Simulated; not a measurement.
## Li (Lithium, Im-3m) at temperature and pressure

Wanted: expansion, heat capacity and stiffness of Lithium along isobars.

Main program and level: unnamed code; DFT RPBE, scalar-relativistic, plane waves, PAW.

## (1) Set-up

It takes space group Im-3m (No. 229, cubic). The conventional cell has a = 3.509 Å, b = 3.509 Å, c = 3.509 Å, α = 90.00°, β = 90.00°, γ = 90.00°. Li has 8 Li at 3.04 Å nearest.

## (2) Probe on a coarse mesh

Before spending time, one coarse run tells the gap and the pressure of the starting cell.

input.yaml

```yaml
crystal:
  lattice:
    - [-1.75465, 1.75465, 1.75465]
    - [1.75465, -1.75465, 1.75465]
    - [1.75465, 1.75465, -1.75465]
  atoms:
    - { symbol: Li, position: [0.0, 0.0, 0.0] }
kpoints:
  mp_grid: { grid: [8, 8, 8] }
hamiltonian:
  xc: rpbe
scf:
  occupations: { method: gaussian, width: 0.1 }
  lower_state_search: "off"
output:
  forces: true
  stress: true
  eigenvalues: true
```

Started as:

```bash
dft run input.yaml --threads 8 --pin off --max-ram 16384MiB --backend cpu --events-out ev --progress --plain --runs-dir out
```

Numbers of over 12 decimals in the logs are rounded to 6 here.

The log of the run:

```text
Engine: dft, aarch64-unknown-linux-gnu
Pseudopotentials: kind: paw
Pseudopotential: Li, paw, valence charge 3, recommended cutoff 420 eV (normal), Li.paw
Functional definition: RPBE
  parameter kappa = 0.804
  parameter beta = 0.066725
  exchange = rpbe_x(kappa = kappa, mu = beta*pi^2/3)
  correlation = pbe_c(beta = beta)
Crystal: 1 atoms, lattice volume = 21.609 Å³
Basis set: ecut = 420 eV, 429 PW (Γ), exchange–correlation on 48×48×48 points (8 copies of the dense FFT grid, shifted against one another)
Bands: 6, of which v1, the nominal top of the filled ones, is band 2 counted from 1 (1 counted from 0)
Symmetry: 48 space group operations
Space group: Im-3m (ITA 229), of the structure as read, at distance tolerance 2.8e-5 Å
k-points: 29 of 512
Non-local potential: Li, projectors of the file, l = 0: 3, l = 1: 2, l = 2: 1
PAW form: soft (Blöchl's): semilocal exchange-correlation on the pseudo side does not see the compensation charge
PAW one-centre angular grid: Li, 110 points (default); XC on 64 Gauss nodes
Initial density: superposition of atomic densities (neutral atoms: chi_scale 0, normalization atom), corrected by the library's trained network
Initial wavefunctions: pseudopotential atomic-orbital guess
Functional: x = rpbe, c = pbe(β = 0.066725)
SCF iter   1: F=—  HF=-205.429798 eV  |F-HF|=—  |Δ(HF+E_count)|=         —  Δρ=1.14e-3  dr2=8.43e-5  ethr=1.77e-3  ⟨swp⟩=4.2  Hψ=1364  notcnv=0
preconditioner: auto → none  [insulator: Δε(μ)=0.137 eV  Ē_g=10.295 eV  σ=0.100 eV  W_gap=0.66  n_scr=0 (ndim 8)  ℏωp=8.0 eV  f_vac=0.000  D(μ)=1.05/eV (n_scr^D=12)  ε∞_Penn≈1.6]
SCF iter   2: F=—  HF=-205.429526 eV  |F-HF|=—  |Δ(HF+E_count)|=   2.72e-4  Δρ=4.74e-4  dr2=1.55e-5  ethr=2.81e-6  ⟨swp⟩=2.1  Hψ=439  notcnv=0
SCF iter   3: F=—  HF=-205.429481 eV  |F-HF|=—  |Δ(HF+E_count)|=   4.47e-5  Δρ=2.29e-5  dr2=1.22e-7  ethr=5.17e-7  ⟨swp⟩=2.3  Hψ=205  notcnv=0
iter 4 did not close the SCF: its close was put off for the readings that it lacked (scf_convergence_deferred on its scf_iter line)
SCF iter   4: F=-205.429481 eV  HF=-205.429481 eV  |F-HF|=6.71e-9  |Δ(HF+E_count)|=   8.80e-9  Δρ=6.08e-6  dr2=3.02e-9  ethr=4.05e-9  ⟨swp⟩=2.2  Hψ=206  notcnv=0
iter 5 did not close the SCF: its close was put off for the readings that it lacked (scf_convergence_deferred on its scf_iter line)
SCF iter   5: F=-205.429481 eV  HF=-205.429481 eV  |F-HF|=3.06e-11  |Δ(HF+E_count)|=   5.43e-9  Δρ=7.34e-7  dr2=5.27e-11  ethr=1.01e-10  ⟨swp⟩=2.5  Hψ=205  notcnv=0
SCF iter   6: F=-205.429481 eV  HF=-205.429481 eV  |F-HF|=1.42e-13  |Δ(HF+E_count)|=  1.92e-11  Δρ=4.10e-8  dr2=1.66e-13  ethr=1.76e-12  ⟨swp⟩=1.8  Hψ=601  notcnv=0
SCF 1 converged in 6 iterations: F = -205.429481 eV  dr2 = 1.66e-13
  greatest PAW one-centre occupation: 0.999 electrons in one spin orbital (limit 2), on the Li atom at site 0 (counted from 0), in its partial waves of l = 0
SCF converged after 6 iterations
Free energy (F): -205.429481 eV
Harris-Foulkes:  -205.429481 eV  (|F-HF|=1.42e-13)
Internal energy: -205.424244 eV  (E = F + TS)
E sigma→0 (E₀):  -205.426862 eV
Entropy (-TS):   -0.005237 eV (-5.237 meV/atom)
Fermi energy:    0.932344 eV
--- Per-component energies (eV) ---
  E_band       = -92.260921
  E_kinetic    = 21.008750
  E_local      = -134.173857  (includes V_loc(G=0)·N_el)
  E_nonlocal   = -33.306438
  E_hartree    = 39.914417
  E_xc         = -10.076552
  E_vxc        = -12.866586  (∫ρ·V_xc dr)
  E_paw        = -21.592978  (= ΣΔE_a)
  E_vpaw       = -12.751629  (= ΣTr[D̂ρ^β])
  E_aug_tail   = 0.000010  (compensation charges beyond the density's cutoff)
  E_ewald      = -67.197595
  E_smearing   = -0.005237  (= −TS)
  E_closure    = -0.000000  (closes the sum)
  Σ components = -205.429481   (vs F -205.429481, Δ=0.00e0)
--- Forces (eV/Å), atoms counted from 1 ---
  atom   1  Li     0.00000000     0.00000000    -0.00000000
  max |Σ_I F_I| component: 1.31e-32 eV/Å
--- Stress (GPa, compression-positive) ---
       -0.277111       0.000000      -0.000000
        0.000000      -0.277111      -0.000000
       -0.000000       0.000000      -0.277111
  P = ⅓ Tr σ = -0.2771 GPa (-2.771 kbar)
--- Band table (eV; the first three rows and the last of 29) ---
  k-point 0: bands = ["-45.9135", "-2.6181", "14.9990", "14.9990", "14.9990", "19.4840"]
  k-point 1: bands = ["-45.9114", "-2.3267", "13.0602", "13.8512", "14.5090", "17.3595"]
  k-point 2: bands = ["-45.9062", "-1.4539", "9.2335", "12.2855", "13.4557", "15.4811"]
  k-point 28: bands = ["-45.8889", "6.2362", "6.2362", "6.2362", "8.3446", "8.3446"]
```

It took 0.18 s on 8 threads of Arm Neoverse V1, shared host; peak memory 0.24 GiB.

Numbers from this step:

* pressure: -0.2771 GPa
* volume per atom: 21.61 Å³/atom
* gap on the k-mesh: 0 eV

The start is under -0.28 GPa at this level and looks like a metal on this mesh.

## (3) Relaxation

The vibrations must be taken about the equilibrium of this functional, not about the starting cell, so the structure is relaxed.

input.yaml, the sections that differ from step 2:

```yaml
kpoints:
  mp_grid: { grid: [16, 16, 16] }
relax:
  adjacent_minimum: "off"
  f_tol: 0.005
  max_steps: 80
  cell: { stress_tol: 0.05 }
# crystal, hamiltonian, scf, output: as in step 2
```

The log of the run:

```text
[...]
Crystal: 1 atoms, lattice volume = 21.609 Å³
Basis set: ecut = 420 eV, 429 PW (Γ), exchange–correlation on 48×48×48 points (8 copies of the dense FFT grid, shifted against one another)
Bands: 6, of which v1, the nominal top of the filled ones, is band 2 counted from 1 (1 counted from 0)
Symmetry: 48 space group operations
[...]
k-points: 145 of 4096
[...]
SCF iter   1: F=—  HF=-205.440660 eV  |F-HF|=—  |Δ(HF+E_count)|=         —  Δρ=1.16e-3  dr2=8.62e-5  ethr=1.77e-3  ⟨swp⟩=4.1  Hψ=6836  notcnv=0
[...]
SCF iter   6: F=-205.440336 eV  HF=-205.440336 eV  |F-HF|=2.84e-14  |Δ(HF+E_count)|=  8.41e-12  Δρ=1.66e-8  dr2=3.22e-14  ethr=1.00e-12  ⟨swp⟩=1.8  Hψ=2776  notcnv=0
SCF 1 converged in 6 iterations: F = -205.440336 eV  dr2 = 3.22e-14
[...]
relax step   1: F+E_penalty+E_count = -205.44033596 eV  Δ(F+E_penalty+E_count) = +0.000e0 eV  max|allowed force component| = 0.000e0 eV/Å  Δτ_max = 0.0000 Å  P = -0.319 GPa  Ω = 21.609 Å³  (6 SCF iters, dr2 threshold 1.00e-7 eV, accepted)
Crystal: 1 atoms, lattice volume = 21.376 Å³
[...]
iter 1 solved again at ethr=2.10e-8 eV; its pass at ethr=3.10e-3 eV (dr2=6.31e-7 eV) is discarded
[...]
SCF iter   3: F=-205.440705 eV  HF=-205.440705 eV  |F-HF|=1.76e-9  |Δ(HF+E_count)|=   8.60e-7  Δρ=1.38e-6  dr2=1.47e-10  ethr=3.33e-9  ⟨swp⟩=4.2  Hψ=4501  notcnv=0
SCF 2 converged in 3 iterations: F = -205.440705 eV  dr2 = 1.47e-10
relax step   2: F+E_penalty+E_count = -205.44070511 eV  Δ(F+E_penalty+E_count) = -3.691e-4 eV  max|allowed force component| = 0.000e0 eV/Å  Δτ_max = 0.0000 Å  P = -0.184 GPa  Ω = 21.376 Å³  energy of the carried Pulay correction = +2.182e-6 eV  (3 SCF iters, dr2 threshold 1.00e-7 eV, accepted)
Crystal: 1 atoms, lattice volume = 21.067 Å³
Basis set: ecut = 420 eV, 381 PW (Γ), exchange–correlation on 48×48×48 points (8 copies of the dense FFT grid, shifted against one another)
[...]
SCF iter   3: F=-205.440882 eV  HF=-205.440882 eV  |F-HF|=3.18e-9  |Δ(HF+E_count)|=   1.51e-6  Δρ=1.88e-6  dr2=2.68e-10  ethr=2.81e-9  ⟨swp⟩=1.8  Hψ=2562  notcnv=0
SCF 3 converged in 3 iterations: F = -205.440882 eV  dr2 = 2.68e-10
relax step   3: F+E_penalty+E_count = -205.44088205 eV  Δ(F+E_penalty+E_count) = -1.769e-4 eV  max|allowed force component| = 0.000e0 eV/Å  Δτ_max = 0.0000 Å  P = +0.005 GPa  Ω = 21.067 Å³  energy of the carried Pulay correction = +5.108e-6 eV  (3 SCF iters, dr2 threshold 8.44e-8 eV, accepted)
[...]
SCF iter   3: F=-205.440876 eV  HF=-205.440876 eV  |F-HF|=2.70e-12  |Δ(HF+E_count)|=  3.29e-11  Δρ=1.03e-7  dr2=1.13e-12  ethr=1.00e-12  ⟨swp⟩=2.5  Hψ=2684  notcnv=0
SCF 4 converged in 3 iterations: F = -205.440876 eV  dr2 = 1.13e-12
relax step   4: F+E_penalty+E_count = -205.44087620 eV  Δ(F+E_penalty+E_count) = +5.851e-6 eV  max|allowed force component| = 0.000e0 eV/Å  Δτ_max = 0.0000 Å  P = +0.006 GPa  Ω = 21.067 Å³  stress off target by 5.69e-3 GPa  SCF on the basis re-selected at this cell (its energy is not comparable with the rows above)  (3 SCF iters)
basis re-selected at this cell: Δ(F+E_penalty+E_count) = +5.851e-6 eV, ΔP = +0.000 GPa vs the last step (what re-selecting the basis moved, of the pressure what is left beyond the Pulay correction that the steps carried, after the strain that the cell walked since its last selection, with what the two solves' SCF thresholds leave and, on support functions, any second-order correction that the steps lacked; it is no measure of the basis error at this ecutwfc). This SCF's stress stands 5.69e-3 GPa from its target on what of the cell is left free (relax.cell.stress_tol is 5.00e-2 GPa) and its largest allowed force component is 0.00e0 eV/Å (relax.f_tol is 5.00e-3 eV/Å): [rest of the remark cut]
SCF converged after 3 iterations
Free energy (F): -205.440876 eV
[...]
Internal energy: -205.438025 eV  (E = F + TS)
E sigma→0 (E₀):  -205.439451 eV
Entropy (-TS):   -0.002851 eV (-2.851 meV/atom)
Fermi energy:    0.959153 eV
[...]
--- Stress (GPa, compression-positive) ---
        0.005689      -0.000000       0.000000
       -0.000000       0.005689       0.000000
        0.000000       0.000000       0.005689
  P = ⅓ Tr σ = 0.0057 GPa (0.057 kbar)
--- Band table (eV; the first three rows and the last of 145) ---
[...]
--- Relaxed structure (3 steps of the walk, 3 accepted, 1 SCFs on fresh bases) ---
  F+E_penalty+E_count = -205.44087620 eV   max|allowed force component| = 0.000e0 eV/Å   (the final SCF, on the basis selected at the relaxed cell)
  cell:  # Å, volume = 21.0667 Å³
    - [-1.739850, 1.739850, 1.739850]
    - [1.739850, -1.739850, 1.739850]
    - [1.739850, 1.739850, -1.739850]
  atoms:
    - { symbol: Li, position: [0.0, 0.0, 0.0] }
```

Wall time 1.1 s (8 threads); peak memory 0.29 GiB.

Step by step:

| step | energy less that of the first step (eV) | largest force component (eV/Å) | pressure (GPa) | volume (Å³) |
| --- | --- | --- | --- | --- |
| 1 | 0.0000 | 0.0000 | -0.32 | 21.61 |
| 2 | -0.0004 | 0.0000 | -0.18 | 21.38 |
| 3 | -0.0005 | 0.0000 | 0.01 | 21.07 |
| 4* | -0.0005 | 0.0000 | 0.01 | 21.07 |

Relaxation steps marked * repeat the geometry before them on a plane-wave basis chosen anew for their cell, so energy and pressure can jump there.

```
conventional cell, symmetrised  before  after  change
                         a (Å)   3.509  3.480  -0.8 %
                         b (Å)   3.509  3.480  -0.8 %
                         c (Å)   3.509  3.480  -0.8 %
              volume (Å³/atom)   21.61  21.07  -2.5 %
```

The relaxed structure:

```cif
data_structure
_symmetry_space_group_name_H-M 'P 1'
_symmetry_Int_Tables_number 1
_cell_length_a 3.0135
_cell_length_b 3.0135
_cell_length_c 3.0135
_cell_angle_alpha 109.471
_cell_angle_beta 109.471
_cell_angle_gamma 109.471
_cell_volume 21.07
loop_
_atom_site_label
_atom_site_type_symbol
_atom_site_fract_x
_atom_site_fract_y
_atom_site_fract_z
_atom_site_occupancy
Li1 Li 0.00000 0.00000 0.00000 1
```

Numbers from this step:

```
pressure        : 0.005689 GPa
volume per atom : 21.07 Å³/atom
```

The relaxation ends with a pressure of 0.01 GPa.

## (4) A run with changed settings

One run with other settings shows how much the ground state depends on them.

This step: DFT RPBE, scalar-relativistic, plane waves, PAW; settings changed.

input.yaml: that of step 3 with these lines changed.

```diff
@@ -16,4 +16,4 @@
   forces: true
+  eigenvalues: true
   stress: true
-  eigenvalues: true
 relax:
@@ -23 +23,3 @@
   cell: { stress_tol: 0.05 }
+basis:
+  ecutwfc: "300 eV"
```

The log of the run:

```text
Warning: basis.ecutwfc = 300 eV is below the records' recommended 420 eV, and the density's cutoff is lower with it unless basis.ecutrho_ratio is high enough to keep the records' density cutoff: compare with a run at a higher cutoff
[...]
Crystal: 1 atoms, lattice volume = 21.609 Å³
Basis set: ecut = 300 eV, 249 PW (Γ), exchange–correlation on 36×36×36 points (8 copies of the dense FFT grid, shifted against one another)
Bands: 6, of which v1, the nominal top of the filled ones, is band 2 counted from 1 (1 counted from 0)
Symmetry: 48 space group operations
[...]
k-points: 145 of 4096
[...]
SCF iter   1: F=—  HF=-205.436764 eV  |F-HF|=—  |Δ(HF+E_count)|=         —  Δρ=1.24e-3  dr2=1.03e-4  ethr=1.77e-3  ⟨swp⟩=4.1  Hψ=6691  notcnv=0
[...]
SCF iter   6: F=-205.436562 eV  HF=-205.436562 eV  |F-HF|=2.96e-12  |Δ(HF+E_count)|=  4.50e-10  Δρ=1.33e-7  dr2=1.70e-12  ethr=1.02e-11  ⟨swp⟩=1.8  Hψ=2875  notcnv=0
SCF 1 converged in 6 iterations: F = -205.436562 eV  dr2 = 1.70e-12
[...]
relax step   1: F+E_penalty+E_count = -205.43656231 eV  Δ(F+E_penalty+E_count) = +0.000e0 eV  max|allowed force component| = 0.000e0 eV/Å  Δτ_max = 0.0000 Å  P = -0.314 GPa  Ω = 21.609 Å³  (6 SCF iters, dr2 threshold 1.00e-7 eV, accepted)
Crystal: 1 atoms, lattice volume = 21.379 Å³
[...]
SCF iter   3: F=-205.437314 eV  HF=-205.437314 eV  |F-HF|=8.97e-11  |Δ(HF+E_count)|=   1.06e-6  Δρ=1.50e-6  dr2=1.40e-10  ethr=3.33e-9  ⟨swp⟩=4.0  Hψ=4409  notcnv=0
SCF 2 converged in 3 iterations: F = -205.437314 eV  dr2 = 1.40e-10
relax step   2: F+E_penalty+E_count = -205.43731376 eV  Δ(F+E_penalty+E_count) = -7.515e-4 eV  max|allowed force component| = 0.000e0 eV/Å  Δτ_max = 0.0000 Å  P = -0.156 GPa  Ω = 21.379 Å³  energy of the carried Pulay correction = +4.139e-4 eV  (3 SCF iters, dr2 threshold 1.00e-7 eV, accepted)
Crystal: 1 atoms, lattice volume = 21.158 Å³
[...]
SCF iter   3: F=-205.437822 eV  HF=-205.437822 eV  |F-HF|=1.43e-10  |Δ(HF+E_count)|=   9.88e-7  Δρ=1.37e-6  dr2=1.13e-10  ethr=2.02e-9  ⟨swp⟩=4.1  Hψ=4410  notcnv=0
SCF 3 converged in 3 iterations: F = -205.437822 eV  dr2 = 1.13e-10
relax step   3: F+E_penalty+E_count = -205.43782187 eV  Δ(F+E_penalty+E_count) = -5.081e-4 eV  max|allowed force component| = 0.000e0 eV/Å  Δτ_max = 0.0000 Å  P = +0.002 GPa  Ω = 21.158 Å³  energy of the carried Pulay correction = +8.155e-4 eV  (3 SCF iters, dr2 threshold 6.05e-8 eV, accepted)
[...]
SCF iter   5: F=-205.437080 eV  HF=-205.437080 eV  |F-HF|=1.14e-13  |Δ(HF+E_count)|=  2.22e-12  Δρ=2.26e-8  dr2=5.20e-14  ethr=1.00e-12  ⟨swp⟩=3.4  Hψ=1806  notcnv=0
SCF 4 converged in 5 iterations: F = -205.437080 eV  dr2 = 5.20e-14
relax step   4: F+E_penalty+E_count = -205.43708023 eV  Δ(F+E_penalty+E_count) = +7.416e-4 eV  max|allowed force component| = 0.000e0 eV/Å  Δτ_max = 0.0000 Å  P = -0.047 GPa  Ω = 21.158 Å³  stress off target by 4.74e-2 GPa  SCF on the basis re-selected at this cell (its energy is not comparable with the rows above)  (5 SCF iters)
[...]
SCF converged after 5 iterations
Free energy (F): -205.437080 eV
[...]
Internal energy: -205.434227 eV  (E = F + TS)
E sigma→0 (E₀):  -205.435654 eV
Entropy (-TS):   -0.002853 eV (-2.853 meV/atom)
Fermi energy:    0.944798 eV
[...]
--- Stress (GPa, compression-positive) ---
       -0.047373       0.000000      -0.000000
        0.000000      -0.047373      -0.000000
       -0.000000      -0.000000      -0.047373
  P = ⅓ Tr σ = -0.0474 GPa (-0.474 kbar)
--- Band table (eV; the first three rows and the last of 145) ---
[...]
--- Relaxed structure (3 steps of the walk, 3 accepted, 1 SCFs on fresh bases) ---
[...]
cell:  # Å, volume = 21.1584 Å³
    - [-1.742372, 1.742372, 1.742372]
    - [1.742372, -1.742372, 1.742372]
    - [1.742372, 1.742372, -1.742372]
  atoms:
    - { symbol: Li, position: [0.0, 0.0, 0.0] }
```

The job ended after 0.86 s (8 threads; peak memory 0.27 GiB; 4.6 s of CPU time).

The run finished with changed settings (basis.ecutwfc = "300 eV"); it serves as a test.

## (5) Tight relaxation

The relaxation is repeated with tighter thresholds on force and stress, since phonons are sensitive to what is left; a change of mesh or smearing in the input moves the cell too.

This step: DFT RPBE, scalar-relativistic, plane waves, PAW.

input.yaml

```yaml
crystal:
  lattice:
    - [-1.7398501666, 1.7398501666, 1.7398501666]
    - [1.7398501666, -1.7398501666, 1.7398501666]
    - [1.7398501666, 1.7398501666, -1.7398501666]
  atoms:
    - { symbol: Li, position: [0.0, 0.0, 0.0] }
kpoints:
  mp_grid: { grid: [16, 16, 16] }
hamiltonian:
  xc: rpbe
scf:
  occupations: { method: methfessel_paxton, width: 0.2 }
  lower_state_search: "off"
output:
  forces: true
  stress: true
  eigenvalues: true
relax:
  adjacent_minimum: "off"
  f_tol: 0.001
  max_steps: 60
  cell: { stress_tol: 0.01 }
```

The log of the run:

```text
[...]
Crystal: 1 atoms, lattice volume = 21.067 Å³
Basis set: ecut = 420 eV, 381 PW (Γ), exchange–correlation on 48×48×48 points (8 copies of the dense FFT grid, shifted against one another)
Bands: 6, of which v1, the nominal top of the filled ones, is band 2 counted from 1 (1 counted from 0)
Symmetry: 48 space group operations
[...]
k-points: 145 of 4096
[...]
P = ⅓ Tr σ = 0.0023 GPa (0.023 kbar)
--- Band table (eV; the first three rows and the last of 145) ---
[...]
--- Relaxed structure (1 steps of the walk, 1 accepted, 1 SCFs on fresh bases) ---
[...]
cell:  # Å, volume = 21.0667 Å³
    - [-1.7398501666, 1.7398501666, 1.7398501666]
    - [1.7398501666, -1.7398501666, 1.7398501666]
    - [1.7398501666, 1.7398501666, -1.7398501666]
  atoms:
    - { symbol: Li, position: [0.0, 0.0, 0.0] }
[key lines of the parts left out:]
SCF converged after 4 iterations
Free energy (F): -205.439905 eV
Fermi energy:    0.959639 eV
```

Elapsed: 0.63 s, on 8 threads; peak memory 0.29 GiB; 3.3 s of CPU time.

Little changed from the start: no atom moved by 0.005 Å and no cell edge by 0.1 %.

This step gave:

| Property | Result |
| --- | --- |
| pressure | 0.002344 GPa |

The residual pressure is 0.0023 GPa, small enough for phonons.

## (6) Relaxation under pressure

The study at pressure needs a start near its own equilibrium, so the cell is first relaxed to that pressure.

input.yaml: that of step 5 with these lines changed.

```diff
@@ -22,2 +22,2 @@
   max_steps: 60
-  cell: { stress_tol: 0.01 }
+  cell: { stress_tol: 0.05, p_target: 5.0 }
```

The log of the run:

```text
[...]
Crystal: 1 atoms, lattice volume = 21.067 Å³
Basis set: ecut = 420 eV, 381 PW (Γ), exchange–correlation on 48×48×48 points (8 copies of the dense FFT grid, shifted against one another)
Bands: 6, of which v1, the nominal top of the filled ones, is band 2 counted from 1 (1 counted from 0)
Symmetry: 48 space group operations
[...]
k-points: 145 of 4096
[...]
0.000000       0.000000       4.983196
  P = ⅓ Tr σ = 4.9832 GPa (49.832 kbar)
--- Band table (eV; the first three rows and the last of 145) ---
[...]
--- Relaxed structure (4 steps of the walk, 4 accepted, 1 SCFs on fresh bases) ---
[...]
cell:  # Å, volume = 16.4489 Å³
    - [-1.602111, 1.602111, 1.602111]
    - [1.602111, -1.602111, 1.602111]
    - [1.602111, 1.602111, -1.602111]
  atoms:
    - { symbol: Li, position: [0.0, 0.0, 0.0] }
[key lines of the parts left out:]
SCF converged after 4 iterations
Free energy (F): -205.379896 eV
Fermi energy:    1.835211 eV
```

Elapsed: 1.4 s, on 8 threads; peak memory 0.29 GiB.

Relaxation path:

| step | energy less that of the first step (eV) | largest force component (eV/Å) | pressure (GPa) | volume (Å³) |
| --- | --- | --- | --- | --- |
| 1 | 0.0000 | 0.0000 | 0.00 | 21.07 |
| 2 | 0.0211 | 0.0000 | 2.57 | 18.13 |
| 3 | 0.0741 | 0.0000 | 5.75 | 16.02 |
| 4 | 0.0599 | 0.0000 | 4.98 | 16.45 |
| 5* | 0.0600 | 0.0000 | 4.98 | 16.45 |

Relaxation steps marked * repeat the geometry before them on a plane-wave basis chosen anew for their cell, so energy and pressure can jump there.

```
conventional cell, symmetrised  before  after   change
                         a (Å)   3.480  3.204   -7.9 %
                         b (Å)   3.480  3.204   -7.9 %
                         c (Å)   3.480  3.204   -7.9 %
              volume (Å³/atom)   21.07  16.45  -21.9 %
```

Final coordinates:

```xyz
1
Lattice="-1.6021 1.6021 1.6021 1.6021 -1.6021 1.6021 1.6021 1.6021 -1.6021" Properties=species:S:1:pos:R:3 pbc="T T T"
Li    0.0000    0.0000    0.0000
```

Numbers from this step:

```yaml
pressure: 4.983 GPa
volume_per_atom: 16.45 Å³/atom
```

The cell shrank by 21.9 % in volume.

(Continued in part 2 of 2.)

[Logs are printed without paths, hosts, clocks, repeated set-up lines and the standing remarks that a program may print on its own settings, such as how far it seeks lower states.]

[Hosts, paths, dates, database ids (printed as entryN), source tags and the programs' standing remarks are cut or masked in the printed files.]

[A step with changed settings may run another functional than the one named; its input shows which.]
